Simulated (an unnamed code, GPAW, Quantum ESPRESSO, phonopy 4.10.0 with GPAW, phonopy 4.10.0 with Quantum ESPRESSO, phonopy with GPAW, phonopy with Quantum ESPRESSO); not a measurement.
**HfO2 (P-6m2): what a setting does to phonons from forces**

Which setting is enough for the force constants of HfO2 (P-6m2)?

Calculated with Quantum ESPRESSO 7.5; DFT LDA, plane waves, GBRV ultrasoft pseudopotentials (first level).

### Step 1. The structure

The cell holds 3 atoms: 1 Hf and 2 O. Its edges and angles: a = 3.240 Å, b = 3.240 Å, c = 20.000 Å, α = 90.0°, β = 90.0°, γ = 120.0°. Vacuum lies along c.

### Step 2. A probe with smearing

A cheap run with smearing and empty bands tells whether the crystal has a gap, which sets the smearing width and the k meshes later on.

This step: DFT LDA, scalar-relativistic, plane waves, PAW; PAW set soft_1 (unnamed code).

input.yaml reads:

```yaml
crystal:
  lattice:
    - [3.24, 0.0, 0.0]
    - [-1.62, 2.80592, 0.0]
    - [0.0, 0.0, 20.0]
  atoms:
    - { symbol: Hf, position: [0.333333, 0.666667, 0.5] }
    - { symbol: O, position: [0.666667, 0.333333, 0.56125] }
    - { symbol: O, position: [0.666667, 0.333333, 0.43875] }
kpoints:
  mp_grid: { grid: [6, 6, 1] }
hamiltonian:
  xc: lda
  pseudopotentials: { kind: paw, paw: { folder: soft_1 }, xc_functional: pbe }
scf:
  occupations: { method: gaussian, width: 0.1 }
output:
  forces: true
  stress: true
  eigenvalues: true
```

Launch:

```
dft run input.yaml --threads 4 --pin off --max-ram 9216MiB --backend cpu --events-out ev --progress --plain --runs-dir out
```

Numbers of over 12 decimals in the logs are rounded to 6 here.

What it wrote:

```text
Warning: the atoms were moved onto the symmetric positions of the space group found under crystal.symmetry.tolerance 1.0e-5 (fractional; no operation is sought that the atoms, as they stand in a round, miss by more than twice it, and no atom is moved by as much as it), and the run uses the moved positions. Before a round's move an operation carried an atom to 4.32e-6 Å from where it should land, the largest such dist [...]
Engine: dft, aarch64-unknown-linux-gnu
Pseudopotentials: kind: paw
Pseudopotential: Hf, paw, valence charge 26, recommended cutoff 420 eV (normal), soft_1/Hf.paw
Pseudopotential: O, paw, valence charge 6, recommended cutoff 420 eV (normal), soft_1/O.paw
Functional definition: SPW92
  exchange = slater_x
  correlation = pw_c
Crystal: 3 atoms, lattice volume = 181.824 Å³
Basis set: ecut = 420 eV, 3643 PW (Γ)
Bands: 23, of which v1, the nominal top of the filled ones, is band 19 counted from 1 (18 counted from 0)
[...]
E_core_change = 2.650931  (= ΣΔE_core)
  E_smearing   = -0.000000  (= −TS)
  E_closure    = -0.000000  (closes the sum)
  Σ components = -16590.435569   (vs F -16590.435569, Δ=0.00e0)
--- Forces (eV/Å), atoms counted from 1 ---
  atom   1  Hf    -0.00000000    -0.00000000     0.00000000
  atom   2  O      0.00000000    -0.00000000    -2.41541619
  atom   3  O      0.00000000    -0.00000000     2.41541619
  max |Σ_I F_I| component: 3.05e-16 eV/Å
--- Stress (GPa, compression-positive) ---
       -6.784258       0.000000       0.000000
        0.000000      -6.784258       0.000000
        0.000000       0.000000      -5.209039
  P = ⅓ Tr σ = -6.2592 GPa (-62.592 kbar)
--- Band table (eV; the first three rows and the last of 7) ---
  k-point 0: bands = [... 15 lower, -7.0524, -5.8810, -5.8810, -4.5138, -1.3012, 0.0522, 0.8697, 0.8697]
  k-point 1: bands = [... 15 lower, -6.7449, -6.2106, -6.1618, -4.4085, -1.4270, 0.5301, 1.0336, 1.0346]
  k-point 2: bands = [... 15 lower, -6.7667, -6.6494, -6.1431, -4.4298, -2.2969, 1.2109, 1.3634, 1.6094]
  k-point 6: bands = [... 15 lower, -6.8620, -6.8456, -5.7927, -4.6005, -2.4964, 0.0031, 2.0672, 3.0170]
[key lines of the parts left out:]
SCF converged after 10 iterations
Free energy (F): -16590.435569 eV
Fermi energy:    -3.452117 eV
```

The job ended after 0.8 s (4 threads of Arm Neoverse V2, shared host; peak memory 0.39 GiB).

Numbers from this step:

* gap on the k-mesh: 1.871 eV
* area per atom: 3.03 Å²

A gap of 1.9 eV opens on this mesh, so the crystal is taken as an insulator.

### Step 3. The level's own cell, Quantum ESPRESSO LDA

A level has its own equilibrium cell, which is sought here; levels that aren't relaxed below take the first one's cell. Plane waves with GBRV ultrasoft potentials: the basis doesn't move with the atoms and converges with the cutoff.

This step: DFT LDA, plane waves, GBRV ultrasoft pseudopotentials (Quantum ESPRESSO 7.5).

relax.py reads:

```python
import os
import numpy as np
from ase.io import read, write
from ase.calculators.espresso import Espresso, EspressoProfile
from ase.constraints import FixSymmetry
from ase.optimize import BFGS
from ase.filters import FrechetCellFilter

def calculator(label):
    return Espresso(profile=EspressoProfile(command='mpirun -n 4 pw.x -nk 4', pseudo_dir=os.path.abspath('pseudo')), directory=label,
                    pseudopotentials={'Hf': 'Hf.upf', 'O': 'O.upf'}, kpts=(9, 9, 1),
                    input_data=dict(ecutwfc=61.0, ecutrho=366.0, occupations='smearing', smearing='gaussian', degauss=0.002, conv_thr=1e-10,
                                    mixing_beta=0.7, electron_maxstep=200, tprnfor=True, tstress=True, disk_io='none'))

atoms = read('POSCAR')
atoms.set_constraint(FixSymmetry(atoms, symprec=1e-3))
atoms.calc = calculator('relax')
opt = BFGS(FrechetCellFilter(atoms, mask=[1, 1, 0, 0, 0, 1]), trajectory='relax.traj')
if not opt.run(fmax=0.002, steps=80):
    raise RuntimeError('relaxation not converged')
print('cell', atoms.cell.cellpar().round(4), 'volume per atom', round(atoms.get_volume() / len(atoms), 4))
```

POSCAR reads:

```
Hf O 
 1.0000000000000000
     3.2400000000000002    0.0000000000000000    0.0000000000000000
    -1.6200000000000001    2.8059200000000000    0.0000000000000000
     0.0000000000000000    0.0000000000000000   20.0000000000000000
 Hf  O  
   1   2
Direct
  0.3333330000000000  0.6666670000000000  0.5000000000000000
  0.6666670000000000  0.3333330000000000  0.5612500000000001
  0.6666670000000000  0.3333330000000000  0.4387500000000000
```

Launch:

```
python relax.py
```

What it wrote:

```text
[clock times left out]
Step          Energy          fmax
BFGS:    0    -3039.786801        2.629794
BFGS:    1    -3040.111068        2.127918
BFGS:    2    -3040.415563        1.582736
BFGS:    3    -3040.467953        0.511531
BFGS:    4    -3040.480943        0.365362
BFGS:    5    -3040.493564        0.010590
BFGS:    6    -3040.493565        0.000855
cell [  3.056   3.056  20.     90.     90.    120.   ] volume per atom 53.9193
```

The steps of the relaxation:

```
step  energy less that of the first step (eV)  largest force (eV/Å)  volume (Å³)
   1                                   0.0000                2.4640       181.82
   2                                  -0.3243                1.6470       177.33
   3                                  -0.6288                1.5827       163.56
   4                                  -0.6812                0.3644       165.93
   5                                  -0.6941                0.2464       164.71
   6                                  -0.7068                0.0106       161.76
   7                                  -0.7068                0.0009       161.76
```

```
cell as run  before  after  change
      a (Å)   3.240  3.056  -5.7 %
      b (Å)   3.240  3.056  -5.7 %
```

The atoms that moved most (Å, along periodic axes as changes of fractional coordinates times the final cell, across vacuum about the mean position):

```
atom     dx     dy      dz  length
  O2  0.000  0.000  -0.078   0.078
  O3  0.000  0.000   0.078   0.078
```

The relaxed structure:

```cif
data_structure
_symmetry_space_group_name_H-M 'P 1'
_symmetry_Int_Tables_number 1
_cell_length_a 3.0560
_cell_length_b 3.0560
_cell_length_c 20.0000
_cell_angle_alpha 90.000
_cell_angle_beta 90.000
_cell_angle_gamma 120.000
_cell_volume 161.76
loop_
_atom_site_label
_atom_site_type_symbol
_atom_site_fract_x
_atom_site_fract_y
_atom_site_fract_z
_atom_site_occupancy
Hf1 Hf 0.33333 0.66667 0.50000 1
O2 O 0.66667 0.33333 0.55733 1
O3 O 0.66667 0.33333 0.44267 1
```

Numbers from this step:

| Property | Result |
| --- | --- |
| area per atom | 2.696 Å² |

The cutoff is raised for this step, since the stress converges more slowly than the forces and a low one would shrink the cell.

### Step 4. Displaced cells, Quantum ESPRESSO LDA (own cell)

At the zone centre all cells move alike, so single atoms of the unit cell are moved, by 0.02 Å along the few directions that symmetry leaves unlike. A plane-wave run of another program serves as the yardstick of the series.

forces.py reads:

```python
import os
import numpy as np
from ase.io import read, write
from ase.calculators.espresso import Espresso, EspressoProfile
from glob import glob

def calculator(label):
    return Espresso(profile=EspressoProfile(command='mpirun -n 4 pw.x -nk 4', pseudo_dir=os.path.abspath('pseudo')), directory=label,
                    pseudopotentials={'Hf': 'Hf.upf', 'O': 'O.upf'}, kpts=(9, 9, 1),
                    input_data=dict(ecutwfc=45.0, ecutrho=270.0, occupations='smearing', smearing='gaussian', degauss=0.002, conv_thr=1e-10,
                                    mixing_beta=0.7, electron_maxstep=200, tprnfor=True, tstress=False, disk_io='none'))

forces = []
for name in sorted(glob('POSCAR-*')):
    atoms = read(name, format='vasp')
    atoms.calc = calculator(name.replace('POSCAR', 'disp'))
    forces.append(atoms.get_forces())
    print(name, 'energy', round(atoms.get_potential_energy(), 6), 'eV  largest force', round(float(abs(forces[-1]).max()), 5), 'eV/A', flush=True)
np.save('forces.npy', np.array(forces))
```

POSCAR reads:

```
Hf O 
 1.0000000000000000
     3.0559931740235688    0.0000000000000000    0.0000000000000000
    -1.5279965870117844    2.6465677224962496    0.0000000000000000
     0.0000000000000000    0.0000000000000000   20.0000000000000000
 Hf  O  
   1   2
Direct
  0.3333333333333334  0.6666666666666666  0.5000000000000000
  0.6666666666666666  0.3333333333333334  0.5573289000000000
  0.6666666666666666  0.3333333333333334  0.4426711000000000
```

displace.py reads:

```python
import phonopy
from phonopy.interface.calculator import read_crystal_structure, write_supercells_with_displacements

cell, info = read_crystal_structure('POSCAR', interface_mode='vasp')
ph = phonopy.Phonopy(cell, supercell_matrix=[1, 1, 1], primitive_matrix='P')
ph.generate_displacements(distance=0.02, is_diagonal=False)
write_supercells_with_displacements('vasp', ph.supercell, ph.supercells_with_displacements)
ph.save('phonopy_disp.yaml')
print(len(ph.supercells_with_displacements), 'displaced supercells of', len(ph.supercell), 'atoms')
```

Launch:

```
python displace.py
python forces.py
```

What it wrote:

```text
POSCAR-001 energy -3040.467137 eV  largest force 0.31407 eV/A
POSCAR-002 energy -3040.463972 eV  largest force 0.63073 eV/A
POSCAR-003 energy -3040.469652 eV  largest force 0.15709 eV/A
POSCAR-004 energy -3040.465862 eV  largest force 0.44599 eV/A
POSCAR-005 energy -3040.465504 eV  largest force 0.47261 eV/A
```

The largest force components lie between 0.16 and 0.63 eV/Å. The forces are taken at 45 Ry, well under the cutoff of the relaxation, so they carry a larger basis error.

### Step 5. From forces to phonons, Quantum ESPRESSO LDA (own cell)

Forces over shifts give the constants, symmetry fills in the rest, and the drift of the forces is removed so that the acoustic modes vanish at Γ.

phonons.py reads:

```python
import numpy as np
import phonopy

ph = phonopy.load('phonopy_disp.yaml', produce_fc=False, is_nac=False)
f = np.load('forces.npy')
ph.forces = f - f.mean(axis=1, keepdims=True)
ph.produce_force_constants()
ph.symmetrize_force_constants()
ph.run_qpoints([[0, 0, 0]])
print('THz', np.round(ph.qpoints.frequencies[0], 3))
ph.set_irreps([0, 0, 0], degeneracy_tolerance=0.05)
ph.show_irreps()
```

Launch:

```
python phonons.py
```

What it wrote:

```text
THz [-4.82  -4.82  -0.     0.     0.    11.894 11.894 16.855 21.463]

-------------------------------
  Irreducible representations
-------------------------------
q-point: [0. 0. 0.]
Point group: -6m2
Point group at q-point: -6m2

Original rotation matrices:

     1         2         3         4         5         6
 --------  --------  --------  --------  --------  --------
  1  0  0  -1  1  0   0 -1  0   1  0  0  -1  1  0   0 -1  0
  0  1  0  -1  0  0   1 -1  0   0  1  0  -1  0  0   1 -1  0
  0  0  1   0  0 -1   0  0  1   0  0 -1   0  0  1   0  0 -1

     7         8         9        10        11        12
 --------  --------  --------  --------  --------  --------
  0 -1  0   1  0  0  -1  1  0   0 -1  0   1  0  0  -1  1  0
 -1  0  0   1 -1  0   0  1  0  -1  0  0   1 -1  0   0  1  0
  0  0 -1   0  0  1   0  0 -1   0  0  1   0  0 -1   0  0  1

Transformation matrix:

 1.000  0.000  0.000
 0.000  1.000  0.000
 0.000  0.000  1.000

Rotation matrices after transformation matrix:

     E        S3        C3        sgh       C3        S3
 --------  --------  --------  --------  --------  --------
  1  0  0  -1  1  0   0 -1  0   1  0  0  -1  1  0   0 -1  0
  0  1  0  -1  0  0   1 -1  0   0  1  0  -1  0  0   1 -1  0
  0  0  1   0  0 -1   0  0  1   0  0 -1   0  0  1   0  0 -1

    C'2       sgv       C'2       sgv       C'2       sgv
 --------  --------  --------  --------  --------  --------
  0 -1  0   1  0  0  -1  1  0   0 -1  0   1  0  0  -1  1  0
 -1  0  0   1 -1  0   0  1  0  -1  0  0   1 -1  0   0  1  0
  0  0 -1   0  0  1   0  0 -1   0  0  1   0  0 -1   0  0  1

Character table:

  1 (  -4.820): E''
    ( 2,   0.0) ( 1,   0.0) ( 1, 180.0) ( 2, 180.0) ( 1, 180.0) ( 1,   0.0)
    ( 0,   0.0) ( 0,   0.0) ( 0,   0.0) ( 0,   0.0) ( 0,   0.0) ( 0,   0.0)

  3 (  -0.000): Not found. Try adjusting tolerance value in IRREPS.
    ( 3,   0.0) ( 2, 180.0) ( 0,   0.0) ( 1,   0.0) ( 0,   0.0) ( 2, 180.0)
    ( 1, 180.0) ( 1,   0.0) ( 1, 180.0) ( 1,   0.0) ( 1, 180.0) ( 1,   0.0)

  6 (  11.894): E'
    ( 2,   0.0) ( 1, 180.0) ( 1, 180.0) ( 2,   0.0) ( 1, 180.0) ( 1, 180.0)
    ( 0,   0.0) ( 0,   0.0) ( 0,   0.0) ( 0,   0.0) ( 0,   0.0) ( 0,   0.0)

  8 (  16.855): A2''
    ( 1,   0.0) ( 1, 180.0) ( 1,   0.0) ( 1, 180.0) ( 1,   0.0) ( 1, 180.0)
    ( 1, 180.0) ( 1,   0.0) ( 1, 180.0) ( 1,   0.0) ( 1, 180.0) ( 1,   0.0)

  9 (  21.463): A1'
    ( 1,   0.0) ( 1,   0.0) ( 1,   0.0) ( 1,   0.0) ( 1,   0.0) ( 1,   0.0)
    ( 1,   0.0) ( 1,   0.0) ( 1,   0.0) ( 1,   0.0) ( 1,   0.0) ( 1,   0.0)
```

Numbers from this step:

| Item | Value |
| --- | --- |
| highest optical zone-centre mode (no LO-TO term) | 715.9 cm⁻¹ |
| lowest optical zone-centre mode | -160.8 cm⁻¹ |

No LO-TO term; unit eigenvectors of the mass-weighted matrix. Modes at Γ, with each element's share of the kinetic energy (negative means imaginary):

```
mode  frequency (cm⁻¹)  Hf %  O %
   1            -160.8     0  100
   2            -160.8     0  100
   3               0.0    85   15
   4               0.0    85   15
   5               0.0    85   15
   6             396.7    15   85
   7             396.7    15   85
   8             562.2    15   85
   9             715.9     0  100
```

Displacements in mode 1 (-160.8 cm⁻¹), the largest set to 1:
```
Hf1  0.00  0.00  0.00
O2   1.00 -0.70  0.00
O3  -1.00  0.70  0.00
```

Displacements in mode 9 (715.9 cm⁻¹), the largest set to 1:
```
Hf1  0.00  0.00  0.00
O2   0.00  0.00  1.00
O3   0.00  0.00 -1.00
```

The lowest optical mode at Γ is imaginary, 161i cm⁻¹.

### Step 6. Forces on displaced atoms, shift 0.02 Å

A small shift can drown in the noise of the forces and a large one picks up anharmonic terms, so the shift is scanned. Atomic orbitals (dzp) on a grid make a smaller and less complete basis than plane waves.

This step: DFT LDA, scalar-relativistic, numerical atomic orbitals (dzp), GPAW PAW setups (GPAW 26.7.0).

forces.py reads:

```python
import os
import numpy as np
from ase.io import read, write
from gpaw import GPAW, FermiDirac
from glob import glob
from ase.parallel import parprint, world

def calculator(label):
    return GPAW(mode='lcao', basis='dzp', h=0.14, xc='LDA', kpts={'size': (9, 9, 1), 'gamma': True},
                occupations=FermiDirac(0.01), convergence={'density': 1e-7}, maxiter=200, txt=label + '.txt')

forces = []
for name in sorted(glob('POSCAR-*')):
    atoms = read(name, format='vasp')
    atoms.calc = calculator(name.replace('POSCAR', 'disp'))
    forces.append(atoms.get_forces())
    parprint(name, 'energy', round(atoms.get_potential_energy(), 6), 'eV  largest force', round(float(abs(forces[-1]).max()), 5), 'eV/A', flush=True)
if world.rank == 0:
    np.save('forces.npy', np.array(forces))
```

POSCAR is that of step 4.

displace.py is that of step 4.

Launch:

```
python displace.py
mpirun -n 4 gpaw python forces.py
```

What it wrote:

```text
POSCAR-001 energy -26.927563 eV  largest force 0.45626 eV/A
POSCAR-002 energy -26.924607 eV  largest force 0.781 eV/A
POSCAR-003 energy -26.930153 eV  largest force 0.45621 eV/A
POSCAR-004 energy -26.935609 eV  largest force 0.32332 eV/A
POSCAR-005 energy -26.917452 eV  largest force 0.93445 eV/A
```

The largest force components lie between 0.32 and 0.93 eV/Å.

### Step 7. From forces to phonons, shift 0.02 Å

phonons.py is that of step 5.

Launch:

```
python phonons.py
```

What it wrote:

```text
THz [-4.676 -4.676 -0.     0.     0.    12.49  12.49  17.184 21.808]

-------------------------------
  Irreducible representations
-------------------------------
q-point: [0. 0. 0.]
Point group: -6m2
Point group at q-point: -6m2

Original rotation matrices:

     1         2         3         4         5         6
 --------  --------  --------  --------  --------  --------
  1  0  0  -1  1  0   0 -1  0   1  0  0  -1  1  0   0 -1  0
  0  1  0  -1  0  0   1 -1  0   0  1  0  -1  0  0   1 -1  0
  0  0  1   0  0 -1   0  0  1   0  0 -1   0  0  1   0  0 -1

     7         8         9        10        11        12
 --------  --------  --------  --------  --------  --------
[...]
Transformation matrix:

 1.000  0.000  0.000
 0.000  1.000  0.000
 0.000  0.000  1.000

Rotation matrices after transformation matrix:

     E        S3        C3        sgh       C3        S3
 --------  --------  --------  --------  --------  --------
[...]
C'2       sgv       C'2       sgv       C'2       sgv
 --------  --------  --------  --------  --------  --------
[...]
-1  0  0   1 -1  0   0  1  0  -1  0  0   1 -1  0   0  1  0
  0  0 -1   0  0  1   0  0 -1   0  0  1   0  0 -1   0  0  1

Character table:

  1 (  -4.676): E''
    ( 2,   0.0) ( 1,   0.0) ( 1, 180.0) ( 2, 180.0) ( 1, 180.0) ( 1,   0.0)
    ( 0,   0.0) ( 0,   0.0) ( 0,   0.0) ( 0,   0.0) ( 0,   0.0) ( 0,   0.0)

  3 (  -0.000): Not found. Try adjusting tolerance value in IRREPS.
    ( 3,   0.0) ( 2, 180.0) ( 0,   0.0) ( 1,   0.0) ( 0,   0.0) ( 2, 180.0)
[...]
6 (  12.490): E'
[...]
8 (  17.184): A2''
[...]
9 (  21.808): A1'
    ( 1,   0.0) ( 1,   0.0) ( 1,   0.0) ( 1,   0.0) ( 1,   0.0) ( 1,   0.0)
    ( 1,   0.0) ( 1,   0.0) ( 1,   0.0) ( 1,   0.0) ( 1,   0.0) ( 1,   0.0)
```

The highest optical mode goes from 716 cm⁻¹ in the first run to 727 cm⁻¹ in the same cell.

### Step 8. Side by side: Quantum ESPRESSO LDA GBRV ultrasoft 45 (own cell) and GPAW LDA dzp, shift 0.02 A

Modes are matched by rank at each shared wavevector, so modes of unlike symmetry can be paired where their order differs.

Numbers from this step:

| Property | Result |
| --- | --- |
| root-mean-square difference | 13.48 cm⁻¹ |
| largest difference | 19.89 cm⁻¹ |

Mode numbers are those of the first run; the acoustic modes at Γ are left out. Frequencies side by side, by row:

```
q (reciprocal lattice)  mode  Quantum ESPRESSO LDA GBRV ultrasoft 45 (own cell) (cm⁻¹)  GPAW LDA dzp, shift 0.02 A (cm⁻¹)
                 0 0 0     1                                                    -160.8                               -156
                 0 0 0     2                                                    -160.8                               -156
                 0 0 0     6                                                     396.7                              416.6
                 0 0 0     7                                                     396.7                              416.6
                 0 0 0     8                                                     562.2                              573.2
                 0 0 0     9                                                     715.9                              727.4
```

The largest difference on the solved modes is 19.9 cm⁻¹, 2.8 % of the first level's highest frequency, between 397 and 417 cm⁻¹ as paired by rank.

### Step 9. Displaced cells, shift 0.001 Å

forces.py is that of step 6.

POSCAR is that of step 6.

displace.py, as its differences from that of step 6:

```diff
@@ -5,3 +5,3 @@
 ph = phonopy.Phonopy(cell, supercell_matrix=[1, 1, 1], primitive_matrix='P')
-ph.generate_displacements(distance=0.02, is_diagonal=False)
+ph.generate_displacements(distance=0.001, is_diagonal=False)
 write_supercells_with_displacements('vasp', ph.supercell, ph.supercells_with_displacements)
```

Launch:

```
python displace.py
mpirun -n 4 gpaw python forces.py
```

What it wrote:

```text
POSCAR-001 energy -26.931016 eV  largest force 0.44973 eV/A
POSCAR-002 energy -26.931194 eV  largest force 0.46613 eV/A
POSCAR-003 energy -26.931023 eV  largest force 0.44973 eV/A
POSCAR-004 energy -26.931648 eV  largest force 0.44227 eV/A
POSCAR-005 energy -26.930748 eV  largest force 0.47416 eV/A
```

The largest force components lie between 0.44 and 0.47 eV/Å.

[end of part 1 of 3]

[Host names and launcher messages were left out of these logs when they were recorded.]

[Logs are printed without paths, hosts, clocks, repeated set-up lines and the standing remarks that a program may print on its own settings, such as how far it seeks lower states.]

[Hosts, paths, dates, database ids (printed as entryN), source tags and the programs' standing remarks are cut or masked in the printed files.]
